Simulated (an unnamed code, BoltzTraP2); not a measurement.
## Band extrema and thermoelectric coefficients of BaTlI3 (invented, perovskite type)

Aim: where do the bands of BaTlI3 (invented, perovskite type) have their extrema, how heavy are electrons and holes, and what Seebeck coefficient follows?

Calculated with the unnamed code; DFT PBEsol, scalar-relativistic, plane waves, PAW.

### Step 1. Set-up

It takes space group Pm-3m (No. 221, cubic). The conventional cell has a = 7.100 Å, b = 7.100 Å, c = 7.100 Å, α = 90.00°, β = 90.00°, γ = 90.00°. Nearest to Ba lie 6 I at 3.55 Å. Nearest to I lie 2 Ba at 3.55 Å. Farther neighbours and most contacts between anions are not listed.

### Step 2. A first look on a coarse mesh

A coarse mesh with broad smearing shows cheaply whether there is a gap and how far the cell is from rest. The later settings follow from it.

File input.yaml:

```yaml
crystal:
  lattice:
    - [7.1, 0.0, 0.0]
    - [0.0, 7.1, 0.0]
    - [0.0, 0.0, 7.1]
  atoms:
    - { symbol: Tl, position: [0.0, 0.0, 0.0] }
    - { symbol: Ba, position: [0.5, 0.5, 0.5] }
    - { symbol: I, position: [0.5, 0.5, 0.0] }
    - { symbol: I, position: [0.5, 0.0, 0.5] }
    - { symbol: I, position: [0.0, 0.5, 0.5] }
kpoints:
  mp_grid: { grid: [4, 4, 4] }
hamiltonian:
  xc: pbesol
scf:
  occupations: { method: gaussian, width: 0.1 }
output:
  forces: true
  stress: true
  eigenvalues: true
```

Started as:

```sh
$ dft run input.yaml --threads 4 --pin off --max-ram 9216MiB --backend cpu --events-out ev --progress --plain --runs-dir out
```

Numbers of over 12 decimals in the logs are rounded to 6 here.

What it wrote:

```text
Engine: dft, x86_64-unknown-linux-gnu
Pseudopotentials: kind: paw
Pseudopotential: Tl, paw, valence charge 13, recommended cutoff 420 eV (normal), Tl.paw
Pseudopotential: Ba, paw, valence charge 10, recommended cutoff 420 eV (normal), Ba.paw
Pseudopotential: I, paw, valence charge 17, recommended cutoff 420 eV (normal), I.paw
Functional definition: PBEsol
  exchange = pbesol_x
  correlation = pbesol_c
Crystal: 5 atoms, lattice volume = 357.911 Å³
Basis set: ecut = 420 eV, 6979 PW (Γ), exchange–correlation on 96×96×96 points (8 copies of the dense FFT grid, shifted against one another)
Bands: 45, of which v1, the nominal top of the filled ones, is band 37 counted from 1 (36 counted from 0)
Symmetry: 48 space group operations
Space group: Pm-3m (ITA 221), of the structure as read, at distance tolerance 7.1e-5 Å
k-points: 10 of 64
Non-local potential: Tl, projectors of the file, l = 0: 2, l = 1: 2, l = 2: 2, l = 3: 1
Non-local potential: Ba, projectors of the file, l = 0: 3, l = 1: 2, l = 2: 2, l = 3: 2
Non-local potential: I, projectors of the file, l = 0: 2, l = 1: 2, l = 2: 2, l = 3: 2
PAW form: soft (Blöchl's): semilocal exchange-correlation on the pseudo side does not see the compensation charge
PAW frozen core: Tl, regenerated for the run's functional, and the local potential with it (the file was generated under x = pbe(κ = 0.804, μ = 0.219515), c = pbe(β = 0.066725))
PAW frozen core: Ba, regenerated for the run's functional, and the local potential with it (the file was generated under x = pbe(κ = 0.804, μ = 0.219515), c = pbe(β = 0.066725))
PAW frozen core: I, regenerated for the run's functional, and the local potential with it (the file was generated under x = pbe(κ = 0.804, μ = 0.219515), c = pbe(β = 0.066725))
PAW one-centre angular grid: Tl, 590 points (default); XC on 64 Gauss nodes
PAW one-centre angular grid: Ba, 194 points (default); XC on 64 Gauss nodes
PAW one-centre angular grid: I, 590 points (default); XC on 64 Gauss nodes
Initial density: superposition of atomic densities (neutral atoms: chi_scale 0, normalization atom), corrected by the library's trained network
Initial wavefunctions: pseudopotential atomic-orbital guess
Functional: x = pbesol(κ = 0.804, μ = 0.123457), c = pbesol(β = 0.046)
SCF iter   1: F=—  HF=-39459.938511 eV  |F-HF|=—  |Δ(HF+E_count)|=         —  Δρ=2.55e-3  dr2=1.06e-1  ethr=1.77e-3  ⟨swp⟩=13.0  Hψ=2285  notcnv=0
preconditioner: auto → Resta (q_TF=auto, 2.098 Å⁻¹)  ε∞=2.5  [insulator: Δε(μ)=2.660 eV  Ē_g=10.487 eV  σ=0.100 eV  W_gap=1.00  n_scr=56 (ndim 8)  ℏωp=12.7 eV  f_vac=0.307  D(μ)=0.00/eV (n_scr^D=0)  ε∞_Penn≈2.5]
SCF iter   2: F=—  HF=-39459.903521 eV  |F-HF|=—  |Δ(HF+E_count)|=   3.50e-2  Δρ=1.33e-3  dr2=3.76e-2  ethr=1.43e-4  ⟨swp⟩=2.7  Hψ=681  notcnv=0  defer=2
SCF iter   3: F=—  HF=-39459.888449 eV  |F-HF|=—  |Δ(HF+E_count)|=   1.51e-2  Δρ=3.81e-4  dr2=1.51e-3  ethr=5.08e-5  ⟨swp⟩=3.0  Hψ=666  notcnv=0
automatic band count: iteration 3 solves 44 bands in place of 45: the levels show a gap, and the empty bands left out lie too high to hold charge; the band table lists the bands solved (type scf.n_extra_bands for more)
SCF iter   4: F=—  HF=-39459.888805 eV  |F-HF|=—  |Δ(HF+E_count)|=   3.56e-4  Δρ=1.53e-4  dr2=1.39e-4  ethr=2.04e-6  ⟨swp⟩=2.0  Hψ=887  notcnv=0  defer=6
SCF iter   5: F=—  HF=-39459.888875 eV  |F-HF|=—  |Δ(HF+E_count)|=   7.03e-5  Δρ=4.48e-5  dr2=1.24e-5  ethr=1.88e-7  ⟨swp⟩=2.0  Hψ=792  notcnv=0  defer=6
SCF iter   6: F=—  HF=-39459.889010 eV  |F-HF|=—  |Δ(HF+E_count)|=   1.35e-4  Δρ=1.20e-5  dr2=8.24e-7  ethr=1.68e-8  ⟨swp⟩=2.0  Hψ=602  notcnv=0  defer=6
SCF iter   7: F=-39459.889013 eV  HF=-39459.889012 eV  |F-HF|=2.20e-7  |Δ(HF+E_count)|=   2.29e-6  Δρ=2.98e-6  dr2=4.88e-8  ethr=1.35e-10  ⟨swp⟩=12.3  Hψ=2294  notcnv=0
SCF 1 converged in 7 iterations: F = -39459.889013 eV  dr2 = 4.88e-8
  greatest PAW one-centre occupation: 0.999 electrons in one spin orbital (limit 2), on the I atom at site 4 (counted from 0), in its partial waves of l = 2
SCF converged after 7 iterations
Free energy (F): -39459.889013 eV
Harris-Foulkes:  -39459.889012 eV  (|F-HF|=2.20e-7)
Internal energy: -39459.889013 eV  (E = F + TS)
E sigma→0 (E₀):  -39459.889013 eV
Fermi energy:    1.865653 eV
--- Per-component energies (eV) ---
  E_band       = -1557.737249
  E_kinetic    = 1059.908192
  E_local      = -9702.768477  (includes V_loc(G=0)·N_el)
  E_nonlocal   = 112.960486
  E_hartree    = 4594.572764
  E_xc         = -772.303453
  E_vxc        = -655.934861  (∫ρ·V_xc dr)
  E_paw        = -29366.959737  (= ΣΔE_a)
  E_vpaw       = -1561.047559  (= ΣTr[D̂ρ^β])
  E_aug_tail   = 0.000059  (compensation charges beyond the density's cutoff)
  E_ewald      = -5386.724971
  E_core_change = 1.426124  (= ΣΔE_core)
  E_smearing   = -0.000000  (= −TS)
  E_closure    = 0.000000  (closes the sum)
  Σ components = -39459.889013   (vs F -39459.889013, Δ=0.00e0)
--- Forces (eV/Å), atoms counted from 1 ---
  atom   1  Tl    -0.00000000     0.00000000    -0.00000000
  atom   2  Ba     0.00000000    -0.00000000     0.00000000
  atom   3  I      0.00000000     0.00000000     0.00000000
  atom   4  I      0.00000000    -0.00000000     0.00000000
  atom   5  I      0.00000000     0.00000000     0.00000000
  max |Σ_I F_I| component: 7.22e-29 eV/Å
--- Stress (GPa, compression-positive) ---
       -1.781950       0.000000       0.000000
       -0.000000      -1.781950       0.000000
        0.000000       0.000000      -1.781950
  P = ⅓ Tr σ = -1.7819 GPa (-17.819 kbar)
--- Band table (eV; the first three rows and the last of 10) ---
  k-point 0: bands = [... 33 lower, 0.4490, 0.4939, 0.4939, 0.4939, 3.5138, 3.5138, 3.5138, 4.7320, ... 3 higher]
  k-point 1: bands = [... 33 lower, 0.3678, 0.4265, 0.4867, 0.4867, 3.2118, 3.4404, 3.4404, 4.7569, ... 3 higher]
  k-point 2: bands = [... 33 lower, 0.2623, 0.4046, 0.4938, 0.4938, 2.9910, 3.3737, 3.3737, 4.7829, ... 3 higher]
  k-point 9: bands = [... 33 lower, -0.2012, 0.7352, 0.7352, 0.7352, 3.4854, 3.4854, 3.4854, 6.1118, ... 3 higher]
```

The job ended after 1.2 s (4 threads of AMD EPYC 9R45, shared host; peak memory 0.84 GiB; 4.1 s of CPU time).

Numbers from this step:

```yaml
free_energy: -39459.8890 eV
pressure: -1.782 GPa
energy_per_atom: -7891.9778 eV
volume_per_atom: 71.58 Å³
vbm_k: -0.5, -0.5, -0.5
cbm_k: 0, 0, -0.5
gap_on_the_ground_state_mesh: 2.256 eV
direct_gap_on_the_ground_state_mesh: 2.492 eV
```

The cell starts stretched (-1.8 GPa), and the mesh shows a gap of 2.26 eV.

### Step 3. Relaxing the structure

Gaps and masses hang on the geometry, which is therefore relaxed at this level first.

Edit input.yaml of step 2 so:

```diff
@@ -16,3 +16,3 @@
 scf:
-  occupations: { method: gaussian, width: 0.1 }
+  occupations: { method: gaussian, width: 0.02 }
 output:
@@ -21 +21,6 @@
   eigenvalues: true
+relax:
+  adjacent_minimum: "off"
+  f_tol: 0.005
+  max_steps: 80
+  cell: { stress_tol: 0.05 }
```

What it wrote:

```text
[...]
Crystal: 5 atoms, lattice volume = 357.911 Å³
Basis set: ecut = 420 eV, 6979 PW (Γ), exchange–correlation on 96×96×96 points (8 copies of the dense FFT grid, shifted against one another)
Bands: 45, of which v1, the nominal top of the filled ones, is band 37 counted from 1 (36 counted from 0)
Symmetry: 48 space group operations
[...]
k-points: 10 of 64
[...]
SCF iter   1: F=—  HF=-39459.939114 eV  |F-HF|=—  |Δ(HF+E_count)|=         —  Δρ=2.53e-3  dr2=1.06e-1  ethr=1.77e-3  ⟨swp⟩=12.5  Hψ=2220  notcnv=0
[...]
SCF iter   7: F=-39459.889013 eV  HF=-39459.889012 eV  |F-HF|=2.21e-7  |Δ(HF+E_count)|=   3.08e-6  Δρ=2.52e-6  dr2=4.42e-8  ethr=1.35e-10  ⟨swp⟩=13.4  Hψ=2462  notcnv=0
SCF 1 converged in 7 iterations: F = -39459.889013 eV  dr2 = 4.42e-8
[...]
relax step   1: F+E_penalty+E_count = -39459.88901258 eV  Δ(F+E_penalty+E_count) = +0.000e0 eV  max|allowed force component| = 5.109e-29 eV/Å  Δτ_max = 0.0000 Å  P = -1.782 GPa  Ω = 357.911 Å³  (7 SCF iters, dr2 threshold 1.00e-7 eV, accepted)
Crystal: 5 atoms, lattice volume = 337.711 Å³
Basis set: ecut = 420 eV, 6619 PW (Γ), exchange–correlation on 96×96×96 points (8 copies of the dense FFT grid, shifted against one another)
[...]
iter 1 solved again at ethr=5.14e-5 eV; its pass at ethr=3.10e-3 eV (dr2=3.80e-2 eV) is discarded
[...]
SCF iter   6: F=-39460.100902 eV  HF=-39460.100901 eV  |F-HF|=6.14e-7  |Δ(HF+E_count)|=   7.74e-6  Δρ=5.88e-6  dr2=2.46e-7  ethr=6.76e-10  ⟨swp⟩=9.3  Hψ=2402  notcnv=0
SCF 2 converged in 6 iterations: F = -39460.100902 eV  dr2 = 2.46e-7
[...]
relax step   2: F+E_penalty+E_count = -39460.10090158 eV  Δ(F+E_penalty+E_count) = -2.119e-1 eV  max|allowed force component| = 1.137e-28 eV/Å  Δτ_max = 0.0000 Å  P = -1.539 GPa  Ω = 337.711 Å³  energy of the carried Pulay correction = +1.313e-3 eV  (6 SCF iters, dr2 threshold 5.00e-7 eV, accepted)
Crystal: 5 atoms, lattice volume = 289.816 Å³
Basis set: ecut = 420 eV, 5695 PW (Γ), exchange–correlation on 96×96×96 points (8 copies of the dense FFT grid, shifted against one another)
[...]
SCF iter   7: F=-39460.408585 eV  HF=-39460.408584 eV  |F-HF|=2.40e-7  |Δ(HF+E_count)|=   3.00e-6  Δρ=4.63e-6  dr2=1.05e-7  ethr=6.76e-10  ⟨swp⟩=13.7  Hψ=2460  notcnv=0
SCF 3 converged in 7 iterations: F = -39460.408585 eV  dr2 = 1.05e-7
[...]
relax step   3: F+E_penalty+E_count = -39460.40858473 eV  Δ(F+E_penalty+E_count) = -3.077e-1 eV  max|allowed force component| = 7.421e-29 eV/Å  Δτ_max = 0.0000 Å  P = -0.288 GPa  Ω = 289.816 Å³  energy of the carried Pulay correction = +5.022e-3 eV  (7 SCF iters, dr2 threshold 5.00e-7 eV, accepted)
[...]
relax step   4: F+E_penalty+E_count = -39460.41442060 eV  Δ(F+E_penalty+E_count) = -5.836e-3 eV  max|allowed force component| = 2.123e-29 eV/Å  Δτ_max = 0.0000 Å  P = +0.127 GPa  Ω = 280.650 Å³  energy of the carried Pulay correction = +5.851e-3 eV  (6 SCF iters, dr2 threshold 2.08e-7 eV, accepted)
[...]
relax step   5: F+E_penalty+E_count = -39460.41519013 eV  Δ(F+E_penalty+E_count) = -7.695e-4 eV  max|allowed force component| = 1.258e-28 eV/Å  Δτ_max = 0.0000 Å  P = -0.006 GPa  Ω = 283.383 Å³  energy of the carried Pulay correction = +5.599e-3 eV  (6 SCF iters, dr2 threshold 4.00e-8 eV, accepted)
Basis set: ecut = 420 eV, 5497 PW (Γ), exchange–correlation on 90×90×90 points (8 copies of the dense FFT grid, shifted against one another)
[...]
SCF iter   5: F=-39460.411254 eV  HF=-39460.411254 eV  |F-HF|=8.00e-11  |Δ(HF+E_count)|=  5.82e-10  Δρ=1.04e-7  dr2=2.68e-11  ethr=1.00e-12  ⟨swp⟩=7.5  Hψ=2263  notcnv=0
SCF 6 converged in 5 iterations: F = -39460.411254 eV  dr2 = 2.68e-11
relax step   6: F+E_penalty+E_count = -39460.41125404 eV  Δ(F+E_penalty+E_count) = +3.936e-3 eV  max|allowed force component| = 1.107e-28 eV/Å  Δτ_max = 0.0000 Å  P = -0.017 GPa  Ω = 283.383 Å³  stress off target by 1.69e-2 GPa  SCF on the basis re-selected at this cell (its energy is not comparable with the rows above)  (5 SCF iters)
basis re-selected at this cell: Δ(F+E_penalty+E_count) = +3.936e-3 eV, ΔP = -0.011 GPa vs the last step (what re-selecting the basis moved, of the pressure what is left beyond the Pulay correction that the steps carried, after the strain that the cell walked since its last selection, with what the two solves' SCF thresholds leave and, on support functions, any second-order correction that the steps lacked; it is no measure of the basis error at this ecutwfc). The dense FFT grid was sized anew with the basis: this SCF ran on 45×45×45 points, the steps before it on 48×48×48, so part of this shift can come from that change (see relax.cell in the input reference). [rest of the remark cut]
SCF converged after 5 iterations
Free energy (F): -39460.411254 eV
[...]
Internal energy: -39460.411254 eV  (E = F + TS)
E sigma→0 (E₀):  -39460.411254 eV
Fermi energy:    3.485596 eV
[...]
--- Stress (GPa, compression-positive) ---
       -0.016947       0.000000      -0.000000
        0.000000      -0.016947       0.000000
       -0.000000       0.000000      -0.016947
  P = ⅓ Tr σ = -0.0169 GPa (-0.169 kbar)
--- Band table (eV; the first three rows and the last of 10) ---
  k-point 0: bands = [... 33 lower, 1.8146, 2.0785, 2.0785, 2.0785, 5.5968, 5.5968, 5.5968, 6.2370, ... 4 higher]
  k-point 1: bands = [... 33 lower, 1.7076, 1.7713, 2.0417, 2.0417, 5.0611, 5.4430, 5.4430, 6.2759, ... 4 higher]
  k-point 2: bands = [... 33 lower, 1.5992, 1.7295, 2.0318, 2.0318, 4.6970, 5.3167, 5.3167, 6.3174, ... 4 higher]
  k-point 9: bands = [... 33 lower, 0.8806, 2.2742, 2.2742, 2.2742, 5.5534, 5.5534, 5.5534, 8.0572, ... 4 higher]
--- Relaxed structure (5 steps of the walk, 5 accepted, 1 SCFs on fresh bases) ---
  F+E_penalty+E_count = -39460.41125404 eV   max|allowed force component| = 1.107e-28 eV/Å   (the final SCF, on the basis selected at the relaxed cell)
  cell:  # Å, volume = 283.3828 Å³
    - [6.568373, 0, 0]
    - [0, 6.568373, 0]
    - [0, 0, 6.568373]
  atoms:
    - { symbol: Tl, position: [0, 0, 0] }
    - { symbol: Ba, position: [0.500000, 0.500000, 0.500000] }
    - { symbol: I, position: [0.500000, 0.500000, 0] }
    - { symbol: I, position: [0.500000, 0, 0.500000] }
    - { symbol: I, position: [0, 0.500000, 0.500000] }
```

Run time: 7 s. Hardware: 4 threads; peak memory 0.88 GiB.

Step by step:

```csv
step,energy less that of the first step (eV),largest force component (eV/Å),pressure (GPa),volume (Å³)
1,0.0000,0.0000,-1.78,357.91
2,-0.2119,0.0000,-1.54,337.71
3,-0.5196,0.0000,-0.29,289.82
4,-0.5254,0.0000,0.13,280.65
5,-0.5262,0.0000,-0.01,283.38
6*,-0.5222,0.0000,-0.02,283.38
```

Relaxation steps marked * repeat the geometry before them on a plane-wave basis chosen anew for their cell, so energy and pressure can jump there.

The run keeps the 48 symmetry operations that it works with, so distortions that break them were not tested.

```csv
"conventional cell, symmetrised",before,after,change
a (Å),7.100,6.568,-7.5 %
b (Å),7.100,6.568,-7.5 %
c (Å),7.100,6.568,-7.5 %
volume (Å³/atom),71.58,56.68,-20.8 %
```

Final coordinates:

```cif
data_structure
_symmetry_space_group_name_H-M 'P 1'
_symmetry_Int_Tables_number 1
_cell_length_a 6.5684
_cell_length_b 6.5684
_cell_length_c 6.5684
_cell_angle_alpha 90.000
_cell_angle_beta 90.000
_cell_angle_gamma 90.000
_cell_volume 283.38
loop_
_atom_site_label
_atom_site_type_symbol
_atom_site_fract_x
_atom_site_fract_y
_atom_site_fract_z
_atom_site_occupancy
Tl1 Tl 0.00000 0.00000 0.00000 1
Ba2 Ba 0.50000 0.50000 0.50000 1
I3 I 0.50000 0.50000 0.00000 1
I4 I 0.50000 0.00000 0.50000 1
I5 I 0.00000 0.50000 0.50000 1
```

Numbers from this step:

* free energy: -39460.4113 eV
* pressure: -0.01695 GPa
* energy per atom: -7892.0823 eV
* volume per atom: 56.68 Å³
* gap on the ground-state mesh: 2.423 eV
* direct gap on the ground-state mesh: 2.665 eV

The relaxation ends with a pressure of -0.02 GPa.

### Step 4. Relaxing the structure

This relaxation starts from the cell in which the run before ended, with a plane-wave basis chosen for that cell.

Edit input.yaml of step 3 so:

```diff
@@ -2,5 +2,5 @@
   lattice:
-    - [7.1, 0.0, 0.0]
-    - [0.0, 7.1, 0.0]
-    - [0.0, 0.0, 7.1]
+    - [6.5683734444, 0.0, 0.0]
+    - [0.0, 6.5683734444, 0.0]
+    - [0.0, 0.0, 6.5683734444]
   atoms:
```

What it wrote:

```text
[...]
Crystal: 5 atoms, lattice volume = 283.383 Å³
Basis set: ecut = 420 eV, 5497 PW (Γ), exchange–correlation on 90×90×90 points (8 copies of the dense FFT grid, shifted against one another)
Bands: 45, of which v1, the nominal top of the filled ones, is band 37 counted from 1 (36 counted from 0)
Symmetry: 48 space group operations
[...]
k-points: 10 of 64
[...]
cell:  # Å, volume = 283.3828 Å³
    - [6.5683734444, 0.0, 0.0]
    - [0.0, 6.5683734444, 0.0]
    - [0.0, 0.0, 6.5683734444]
  atoms:
    - { symbol: Tl, position: [0.0, 0.0, 0.0] }
    - { symbol: Ba, position: [0.500000, 0.500000, 0.500000] }
    - { symbol: I, position: [0.500000, 0.500000, 0.0] }
    - { symbol: I, position: [0.500000, 0.0, 0.500000] }
    - { symbol: I, position: [0.0, 0.500000, 0.500000] }
[key lines of the parts left out:]
SCF converged after 5 iterations
Free energy (F): -39460.411254 eV
Fermi energy:    3.485595 eV
P = ⅓ Tr σ = -0.0169 GPa (-0.169 kbar)
```

Wall time 2.1 s (4 threads); peak memory 0.79 GiB; 7.5 s of CPU time.

Little changed from the start: no atom moved by 0.005 Å and no cell edge by 0.1 %.

### Step 5. Tighter thresholds

The runs that follow take small differences, which need a base closer to rest than an ordinary relaxation gives.

Edit input.yaml of step 4 so:

```diff
@@ -16,3 +16,3 @@
 scf:
-  occupations: { method: gaussian, width: 0.02 }
+  occupations: { method: fixed }
 output:
@@ -23,4 +23,4 @@
   adjacent_minimum: "off"
-  f_tol: 0.005
-  max_steps: 80
-  cell: { stress_tol: 0.05 }
+  f_tol: 0.001
+  max_steps: 60
+  cell: { stress_tol: 0.01 }
```

What it wrote:

```text
[...]
Crystal: 5 atoms, lattice volume = 283.383 Å³
Basis set: ecut = 420 eV, 5497 PW (Γ), exchange–correlation on 90×90×90 points (8 copies of the dense FFT grid, shifted against one another)
Bands: 45, of which v1, the nominal top of the filled ones, is band 37 counted from 1 (36 counted from 0)
Symmetry: 48 space group operations
[...]
k-points: 10 of 64
[...]
--- Relaxed structure (3 steps of the walk, 3 accepted, 1 SCFs on fresh bases) ---
[...]
cell:  # Å, volume = 283.0204 Å³
    - [6.565572, 0, 0]
    - [0, 6.565572, 0]
    - [0, 0, 6.565572]
  atoms:
    - { symbol: Tl, position: [0, 0, 0] }
    - { symbol: Ba, position: [0.500000, 0.500000, 0.500000] }
    - { symbol: I, position: [0.500000, 0.500000, 0] }
    - { symbol: I, position: [0.500000, 0, 0.500000] }
    - { symbol: I, position: [0, 0.500000, 0.500000] }
[key lines of the parts left out:]
SCF converged after 6 iterations
Free energy (F): -39460.411279 eV
Fermi energy:    2.283947 eV
P = ⅓ Tr σ = 0.0000 GPa (0.000 kbar)
```

Elapsed: 3.9 s, on 4 threads; peak memory 0.79 GiB.

Little changed from the start: no atom moved by 0.005 Å and no cell edge by 0.1 %.

This step gave:

```yaml
pressure: 4.09e-5 GPa
volume_per_atom: 56.60 Å³
```

[end of part 1 of 3]

[Launcher and loader lines and one remark on files are left out of these logs.]

[Logs are printed without paths, hosts, clocks, repeated set-up lines and the standing remarks that a program may print on its own settings, such as how far it seeks lower states.]

[Hosts, paths, dates, database ids (printed as entryN), source tags and the programs' standing remarks are cut or masked in the printed files.]
